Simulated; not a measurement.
# Vibrations at V_Al-H4 in AlAs (F-43m)

Aim: the vibrational modes that V_Al-H4 brings to AlAs (F-43m) at charge 0. Model: a cell of 64 host atoms with 1 Al taken out and 4 H put in, relaxed beforehand.

Main program and level: unnamed code; plane-wave PAW DFT, LDA; finite-displacement force constants among the atoms nearest to a defect, the others at rest.

### 1. Starting point

The cell holds 67 atoms: 31 Al, 32 As and 4 H. Its edges and angles: a = 11.258 Å, b = 11.258 Å, c = 11.258 Å, α = 90.0°, β = 90.0°, γ = 90.0°. It derives from AlAs (space group F-43m). Nearest the centre at fractional (0.500, 0.500, 0.500): H66 at 1.17 Å, H67 at 1.17 Å, H65 at 1.18 Å, H64 at 1.21 Å, As46 at 2.68 Å, As53 at 2.68 Å, As31 at 2.69 Å, As8 at 2.72 Å.

The cell's shortest repeat is 11.3 Å.

### 2. Vibrational modes, charge 0, moment 1

Displacing only the atoms next to the defect is far cheaper than the whole cell and serves for modes that stay there; each atom costs up to six self-consistent solves.

The 14 atoms nearest to the defect's starting centre are displaced in turn, the others stay at rest.

The choice cuts a shell of neighbours at 4.05 Å, so modes on the outermost atoms depend on the cut, which can also split degenerate modes.

File phon.q0_M1/input.yaml:

```yaml
crystal:
  lattice:
    - [11.25805814, 0.0, 0.0]
    - [0.0, 0.0, -11.25805814]
    - [0.0, 11.25805814, 0.0]
  atoms:
    - { symbol: Al, position: [3.595813e-05, 0.00094477197, 0.00049336555] }
    - { symbol: Al, position: [-0.00012110619, 0.24899044845, 0.24854818944] }
    - { symbol: Al, position: [0.24807103631, 0.00077777004, 0.24857982642] }
    - { symbol: Al, position: [0.24809164307, 0.24899780521, 0.00028515812] }
    - { symbol: As, position: [0.12262477309, 0.12355575004, 0.37392679136] }
    - { symbol: As, position: [0.12272006609, 0.37434819164, 0.12315679218] }
    - { symbol: As, position: [0.37340958827, 0.12365331616, 0.12320214746] }
    - { symbol: As, position: [0.35999373356, 0.36094433819, 0.3604134928] }
    - { symbol: Al, position: [-0.00044210952, 0.00046851302, 0.50054465619] }
    - { symbol: Al, position: [0.00033234857, 0.24940562277, 0.74947110083] }
    - { symbol: Al, position: [0.24846590362, 0.00127565819, 0.74945822701] }
    - { symbol: Al, position: [0.24366497518, 0.24461944699, 0.50326619704] }
    - { symbol: As, position: [0.12424810164, 0.12517551545, 0.87474026318] }
    - { symbol: As, position: [0.12399207978, 0.3755760826, 0.62506792473] }
    - { symbol: As, position: [0.37463278017, 0.12494636348, 0.62504988142] }
    - { symbol: As, position: [0.37433409816, 0.3752276384, 0.87612986588] }
    - { symbol: Al, position: [-0.000343971, 0.50100144924, 0.00011412081] }
    - { symbol: Al, position: [0.00033508651, 0.749946774, 0.24889857178] }
    - { symbol: Al, position: [0.24367521468, 0.50387604493, 0.24412735381] }
    - { symbol: Al, position: [0.2484257243, 0.74993863751, 0.00073953724] }
    - { symbol: As, position: [0.12396190689, 0.62556481239, 0.37511243719] }
    - { symbol: As, position: [0.12427522173, 0.87522174016, 0.1247157496] }
    - { symbol: As, position: [0.37464573902, 0.6255664072, 0.12438654944] }
    - { symbol: As, position: [0.37433531661, 0.87659617815, 0.37475455853] }
    - { symbol: Al, position: [0.00027805152, 0.50112754165, 0.50066639229] }
    - { symbol: Al, position: [-1.317578e-05, 0.75033383717, 0.74977199978] }
    - { symbol: Al, position: [0.24487551904, 0.49819676642, 0.75408499725] }
    - { symbol: Al, position: [0.2448901612, 0.75453158473, 0.49769866356] }
    - { symbol: As, position: [0.12314608855, 0.62618957866, 0.87611239635] }
    - { symbol: As, position: [0.12321798513, 0.87661255511, 0.62570231124] }
    - { symbol: As, position: [0.36214000835, 0.63830939491, 0.63784789424] }
    - { symbol: As, position: [0.37333936216, 0.87651125576, 0.87600507722] }
    - { symbol: Al, position: [0.50006481068, 0.00062215638, 0.00014126956] }
    - { symbol: Al, position: [0.50293790736, 0.24462266706, 0.24415599259] }
    - { symbol: Al, position: [0.74898387884, 0.00129003388, 0.24886842149] }
    - { symbol: Al, position: [0.74897925527, 0.24935478147, 0.00075258034] }
    - { symbol: As, position: [0.62462760228, 0.1249040962, 0.37512815437] }
    - { symbol: As, position: [0.62462405279, 0.37558936028, 0.12440748546] }
    - { symbol: As, position: [0.87429638677, 0.12519910806, 0.12469409964] }
    - { symbol: As, position: [0.87569458664, 0.37522653909, 0.37476177438] }
    - { symbol: Al, position: [0.50018652111, 0.00122024737, 0.50066879266] }
    - { symbol: Al, position: [0.49728862337, 0.24577487063, 0.75406374806] }
    - { symbol: Al, position: [0.74941223828, 0.00088534338, 0.74980253152] }
    - { symbol: Al, position: [0.75361929685, 0.24579369328, 0.49771926049] }
    - { symbol: As, position: [0.62526215957, 0.12406069145, 0.87611111465] }
    - { symbol: As, position: [0.63737638917, 0.36305369658, 0.63783146445] }
    - { symbol: As, position: [0.87569703718, 0.12411714932, 0.62572232486] }
    - { symbol: As, position: [0.8755297925, 0.37427864842, 0.87598973162] }
    - { symbol: Al, position: [0.50022500185, 0.50116131874, 0.00070424419] }
    - { symbol: Al, position: [0.49726766364, 0.75450068027, 0.2453139045] }
    - { symbol: Al, position: [0.75360021768, 0.49818225622, 0.24533613345] }
    - { symbol: Al, position: [0.74934569635, 0.75027134739, 0.00047378417] }
    - { symbol: As, position: [0.63734959268, 0.6382632824, 0.36262950738] }
    - { symbol: As, position: [0.62524323893, 0.87660957978, 0.12363402134] }
    - { symbol: As, position: [0.87568547654, 0.62617736403, 0.12364999162] }
    - { symbol: As, position: [0.87547015838, 0.87644166082, 0.37376405275] }
    - { symbol: Al, position: [0.5030016097, 0.75454551471, 0.7540421392] }
    - { symbol: Al, position: [0.75357974535, 0.50395270255, 0.75401921601] }
    - { symbol: Al, position: [0.7535609831, 0.75451275043, 0.5035179613] }
    - { symbol: As, position: [0.62464511767, 0.62559198273, 0.87594142838] }
    - { symbol: As, position: [0.62462556836, 0.8764779467, 0.62510038904] }
    - { symbol: As, position: [0.87553009195, 0.62557634286, 0.62508557262] }
    - { symbol: As, position: [0.87451686373, 0.87541442117, 0.87498777496] }
    - { symbol: H, position: [0.43759659174, 0.43863453991, 0.43817448371] }
    - { symbol: H, position: [0.44018193681, 0.56092719078, 0.56043812458] }
    - { symbol: H, position: [0.55997685362, 0.4410360416, 0.56038294565] }
    - { symbol: H, position: [0.55986414871, 0.56080410055, 0.44051799382] }
  host:
    repeats: [2, 2, 2]
    atoms:
      - { symbol: Al, position: [0.0, 0.0, 0.0] }
      - { symbol: Al, position: [0.0, 0.5, 0.5] }
      # ... 6 more atoms of the perfect host
basis:
  ecutwfc: 420
  xc_grid: 2
hamiltonian:
  xc: lda
kpoints:
  mp_grid: { grid: [1, 1, 1] }
magnetization:
  spin_polarized: true
  initial_magnetization: 1
  spin_locking: { lock_magnetization: hard }
scf:
  occupations: { method: fermi_dirac, width: 0.01 }
  max_iter: 80
output: {}
checkpoint:
  read: "../q0_M1.relax_smeared.run"
  write: "../phon.q0_M1.run"
  compress: false
  write_wavefunctions: false
  write_every: 100000
phonons:
  supercell: [1, 1, 1]
  displaced_sites: [7, 30, 41, 43, 45, 50, 52, 56, 57, 58, 63, 64, 65, 66]
```

On the command line:

```bash
$ dft run input.yaml --threads 4 --pin off --max-ram 14131MiB --backend cpu --events-out ev --progress --plain --runs-dir out
```

Numbers of over 12 decimals in the logs are rounded to 6 here.

Output:

```text
[... repeated set-up lines and file paths are left out, and long positions are rounded to six places ...]
Engine: dft, aarch64-unknown-linux-gnu
Pseudopotentials: kind: paw
Pseudopotential: Al, paw, valence charge 3, recommended cutoff 420 eV (normal), Al.paw
Pseudopotential: As, paw, valence charge 15, recommended cutoff 420 eV (normal), As.paw
Pseudopotential: H, paw, valence charge 1, recommended cutoff 420 eV (normal), H.paw
Functional definition: SPW92
  exchange = slater_x
  correlation = pw_c
Crystal: 67 atoms, lattice volume = 1426.890 Å³
Basis set: ecut = 420 eV, 27825 PW (Γ), exchange–correlation on 160×160×160 points (8 copies of the dense FFT grid, shifted against one another)
Bands: 356, of which v1, the nominal top of the filled ones, is band 289 counted from 1 (288 counted from 0)
Symmetry: 1 space group operations
k-points: 1
Non-local potential: Al, projectors of the file, l = 0: 2, l = 1: 2, l = 2: 1
Non-local potential: As, projectors of the file, l = 0: 2, l = 1: 2, l = 2: 3, l = 3: 1
Non-local potential: H, projectors of the file, l = 0: 2, l = 1: 1
PAW form: soft (Blöchl's): semilocal exchange-correlation on the pseudo side does not see the compensation charge
PAW frozen core: Al, regenerated for the run's functional, and the local potential with it (the file was generated under x = pbe(κ = 0.804, μ = 0.219515), c = pbe(β = 0.066725))
PAW frozen core: As, regenerated for the run's functional, and the local potential with it (the file was generated under x = pbe(κ = 0.804, μ = 0.219515), c = pbe(β = 0.066725))
PAW one-centre angular grid: Al, 110 points (default); XC on 64 Gauss nodes
PAW one-centre angular grid: As, 590 points (default); XC on 64 Gauss nodes
PAW one-centre angular grid: H, 110 points (default); XC on 64 Gauss nodes
Initial density: read from a saved state, or passed on in memory by an earlier SCF of this step, an earlier step, the calling program or the single point that the run made first
Starting moments: Σ|m| = 1 μB on 67 of 67 sites; this step starts from the density that it was given
Initial wavefunctions: those read from a saved state, or passed on in memory by an earlier step or the calling program
Functional: x = slater, c = lda
iter 1 solved again at ethr=8.13e-12 eV; its pass at ethr=3.10e-3 eV (dr2=4.69e-8 eV) is discarded
SCF iter   1: F=—  HF=-168742.469775 eV  |F-HF|=—  |Δ(HF+E_count)|=         —  Δρ=6.88e-7 (↑6.78e-7 ↓6.88e-7)  dr2=4.69e-8  dr2_m=3.31e-11  M=1.000 μB ∫|m|=1.064 μB  β_m=0.30  ethr=8.13e-12  ⟨swp⟩=2.0  Hψ=1988  notcnv=0
preconditioner: auto → Resta (q_TF=auto, 2.346 Å⁻¹)  ε∞=4.3  [insulator: Δε(μ)=0.078 eV  Ē_g=8.648 eV  σ=0.010 eV  W_gap=0.96  n_scr=304 (ndim 8)  ℏωp=15.8 eV  f_vac=0.007  D(μ)=5.54/eV (n_scr^D=18)  ε∞_Penn≈4.3]
spin=Collinear: Resta preconditioning applied to the charge; magnetization (m = ρ↑ − ρ↓) channel mixes plain (no charge-response kernel on spin).
SCF iter   2: F=—  HF=-168742.469775 eV  |F-HF|=—  |Δ(HF+E_count)|=   3.58e-9  Δρ=5.39e-7 (↑5.30e-7 ↓5.39e-7)  dr2=2.97e-8  dr2_m=2.05e-11  M=1.000 μB ∫|m|=1.064 μB  β_m=0.65  ethr=8.13e-12  ⟨swp⟩=2.0  Hψ=752  notcnv=0
SCF iter   3: F=—  HF=-168742.469775 eV  |F-HF|=—  |Δ(HF+E_count)|=   1.16e-9  Δρ=1.64e-7 (↑1.60e-7 ↓1.64e-7)  dr2=3.06e-9  dr2_m=2.06e-12  M=1.000 μB ∫|m|=1.064 μB  β_m=0.65  ethr=5.14e-12  ⟨swp⟩=2.0  Hψ=892  notcnv=0
SCF iter   4: F=—  HF=-168742.469775 eV  |F-HF|=—  |Δ(HF+E_count)|=  4.37e-10  Δρ=4.71e-8 (↑4.71e-8 ↓4.60e-8)  dr2=9.53e-11  dr2_m=3.12e-13  M=1.000 μB ∫|m|=1.064 μB  β_m=0.81  ethr=1.00e-12  ⟨swp⟩=2.0  Hψ=1289  notcnv=0
SCF iter   5: F=-168742.469775 eV  HF=-168742.469775 eV  |F-HF|=2.91e-11  |Δ(HF+E_count)|=    0.00e0  Δρ=8.43e-9 (↑8.43e-9 ↓8.41e-9)  dr2=6.10e-12  dr2_m=7.24e-15  M=1.000 μB ∫|m|=1.064 μB  ethr=1.00e-12  ⟨swp⟩=3.0  Hψ=1874  notcnv=0
SCF 1 converged in 5 iterations: F = -168742.469775 eV  dr2 = 6.10e-12
[...]
SCF 81 converged in 4 iterations: F = -168742.469746 eV  dr2 = 6.76e-13
[...]
SCF 82 converged in 8 iterations: F = -168742.469748 eV  dr2 = 4.25e-13
[...]
SCF 83 converged in 4 iterations: F = -168742.469734 eV  dr2 = 7.82e-13
[...]
SCF 84 converged in 8 iterations: F = -168742.469747 eV  dr2 = 5.21e-13
[...]
SCF 85 converged in 3 iterations: F = -168742.469741 eV  dr2 = 5.78e-12
SCF converged after 5 iterations
Magnetization: 1.0000 μB (289.0000 up, 288.0000 down)
Absolute magnetization: 1.0629 μB (∫|ρ↑−ρ↓|, with the PAW one-centre terms)
Spin contamination: 0.0005 ħ² per cell (⟨S²⟩ above its minimum at these occupations)
Per-site moments (μB) at R_I (Å): [(0.00397549, 1.003274), (0.00421185, 1.000715), (0.00420732, 1.000682), [... 64 left out ...]
Free energy (F): -168742.469775 eV
Harris-Foulkes:  -168742.469775 eV  (|F-HF|=2.91e-11)
Internal energy: -168742.467000 eV  (E = F + TS)
E sigma→0 (E₀):  -168742.468387 eV
Entropy (-TS):   -0.002775 eV (-0.041 meV/atom)
Fermi energy:    7.563448 (↑ 7.565207, ↓ 6.908300) eV
--- Per-component energies (eV) ---
  E_band       = -8659.147437
  E_kinetic    = 4138.176913
  E_local      = -67823.585703  (includes V_loc(G=0)·N_el)
  E_nonlocal   = -20935.823427
  E_hartree    = 36189.207089
  E_xc         = -3794.908779
  E_vxc        = -3520.064741  (∫ρ·V_xc dr)
  E_paw        = -69882.074578  (= ΣΔE_a)
  E_vpaw       = 7103.740053  (= ΣTr[D̂ρ^β])
  E_aug_tail   = -0.004280  (compensation charges beyond the density's cutoff)
  E_ewald      = -46701.588810
  E_core_change = 68.134574  (= ΣΔE_core)
  E_smearing   = -0.002775  (= −TS)
  E_closure    = 0.000000  (closes the sum)
  Σ components = -168742.469775   (vs F -168742.469775, Δ=0.00e0)
--- Forces (eV/Å), atoms counted from 1 ---
  atom   1  Al    -0.00324619    -0.00341698     0.00243361
  atom   2  Al    -0.00432590     0.00040876    -0.00196000
  [... 5 atoms left out ...]
  atom   8  As    -0.00011228    -0.00033589    -0.00132017
  [... 22 atoms left out ...]
  atom  31  As     0.00242769    -0.00271066     0.00108256
  [... 12 atoms left out ...]
  atom  44  Al    -0.00103127     0.00285353     0.00114192
  [... 1 atom left out ...]
  atom  46  As    -0.00031615    -0.00256274    -0.00325644
  [... 6 atoms left out ...]
  atom  53  As    -0.00132350     0.00175097     0.00048144
  [... 4 atoms left out ...]
  atom  58  Al    -0.00183693    -0.00217710    -0.00079832
  [... 5 atoms left out ...]
  atom  64  H      0.00213574     0.00241849    -0.00154430
  atom  65  H      0.00084550    -0.00074650     0.00144449
  atom  66  H     -0.00168933    -0.00099019    -0.00093672
  atom  67  H     -0.00064887     0.00145501     0.00085841
  max |Σ_I F_I| component: 1.23e-7 eV/Å
--- Band table (eV) ---
  k-point 0 ↑: bands = ["-28.7129", "-28.7126", "-28.7125", "-28.6647", [... 348 left out ...] "11.9007", "11.9049", "11.9141", "11.9142"]
  k-point 0 ↓: bands = ["-28.7127", "-28.7124", "-28.7123", "-28.6636", [... 348 left out ...] "11.9159", "11.9320", "11.9321", "11.9387"]
--- Phonons: 84 displaced members + reference (amplitude 0.0025 Å, Σ member SCF iterations 474) ---
  symmetry images taken by strict's conditions (phonons.symmetry_images: auto; settled by no image being taken that strict refuses)
  force constants formed among 14 of 67 sites (As 7, As 30, Al 41, Al 43, As 45, Al 50, As 52, Al 56, Al 57, Al 58, H 63, H 64, H 65, H 66); the other 53 at rest. The modes move the named sites alone.
  the frequencies, the zero-point energy and the sums are of the block with the acoustic sum rule laid on its rows. Row sums over every site: 7.8e-5 eV/Å² at the most
  transpose residual: 5.2e-5 eV/Å²
  largest component of a force at the reference: 4.7e-3 eV/Å on a named site, 5.9e-3 eV/Å on a site at rest
  frequencies among the named sites at Γ of the cell (cm⁻¹): 109.43 110.77 117.44 119.44 120.99 122.41 135.74 156.62 175.73 188.83 189.08 194.24 298.17 300.89 302.73 307.34 309.17 311.05 316.70 320.56 326.46 327.06 331.36 334.40 338.01 340.40 344.86 347.61 [...]
  unstable modes among the named sites: 0
  frequencies as built, with no sum rule (cm⁻¹): 109.43 110.77 117.44 119.44 120.99 122.41 135.74 156.62 175.73 188.83 189.08 194.24 298.17 300.89 302.73 307.34 309.17 311.05 316.70 320.56 326.46 327.06 331.36 334.40 338.01 340.40 344.86 347.61 349.31 350.64 [...]
  zero-point energy: 1.248123 eV/cell   skipped modes (ω ≤ 0): 0
  not written: the harmonic force-constant file, the file of eigenvectors (these modes' are written with the force constants), the density of states and the dispersion, which are of every site
```

Elapsed: 22 min, on 4 threads of Arm Neoverse V2, shared host; peak memory 2.9 GiB.

Frequencies (cm⁻¹): 109, 111, 117, 119, 121, 122, 136, 157, 176, 189, 189, 194, 298, 301, 303, 307, 309, 311, 317, 321, 326, 327, 331, 334, 338, 340, 345, 348, 349, 351, 463, 464, 478, 489, 499, 499, 523, 527, 2139, 2146, 2146, 2162.

The highest modes, neighbours within 0.3 cm⁻¹ together, with the atoms that hold the largest share of the mass-weighted motion:

```csv
mode (cm⁻¹),modes,mostly on,share
2162,1,4 H atoms,0.99
2146,2,3 H atoms,0.99
2139,1,4 H atoms,0.99
527,1,4 H atoms,0.95
523,1,4 H atoms,0.97
499,1,4 H atoms,0.95
499,1,4 H atoms,0.95
489,1,3 H atoms,0.91
478,1,3 H atoms,0.92
464,1,4 H atoms,0.89
463,1,3 H atoms,0.87
```

Displacements in the mode at 2162 cm⁻¹, the longest set to 1:

```csv
atom,x,y,z
H66,-0.58,-0.58,-0.58
H65,0.57,-0.57,0.57
H67,-0.57,0.57,0.57
H64,0.52,0.52,-0.52
```

### 3. Summary of results

```
atoms displaced      : 14
highest modes        : 2162, 2146 (2 modes), 2139, 527 cm⁻¹
highest mode lies on : 4 H atoms, share 0.99
```

**Reading.** The highest mode among the displaced atoms lies at 2162 cm⁻¹, with a share of 0.99 on 4 H atoms. More than 3 % above the host's highest zone-centre mode (394 cm⁻¹, from a linear-response run of the host's unit cell, which may be at another functional or a lower cutoff, so it is good to some per cent) lie 2162 cm⁻¹ (4 H atoms), 2146 cm⁻¹ (2 modes, 3 H atoms), 2139 cm⁻¹ (4 H atoms), 527 cm⁻¹ (4 H atoms), 523 cm⁻¹ (4 H atoms), 499 cm⁻¹ (4 H atoms) and 5 more. A mode above the host's spectrum can't spread into the crystal, and holding atoms can only lower the highest mode, so that one is local unless the host has higher modes off the zone centre. In the relaxed cell the nearest neighbours of H66 are As46 at 1.51 Å, H67 at 1.91 Å and H65 at 1.91 Å. Deuterium moves the 2146 cm⁻¹ mode to 1530 cm⁻¹, a ratio of 1.403 against √2 = 1.414 for a hydrogen on a fixed wall. These values are harmonic: anharmonicity lowers a free stretch of hydrogen by some per cent, and for hydrogen in a short hydrogen bond or a bridge it is much larger. Limits: harmonic modes at zero temperature, the far atoms held, one cell of 67 atoms sampled at the zone centre, and LDA's own bond lengths, which move frequencies by a few per cent.

[Logs are printed without paths, hosts, clocks, repeated set-up lines and the standing remarks that a program may print on its own settings, such as how far it seeks lower states.]

[Hosts, paths, dates, database ids (printed as entryN), source tags and the programs' standing remarks are cut or masked in the printed files.]

[For some hosts the program warned that the k-mesh of the response run may be too coarse for force constants and the static dielectric constant; such warnings are not shown here.]
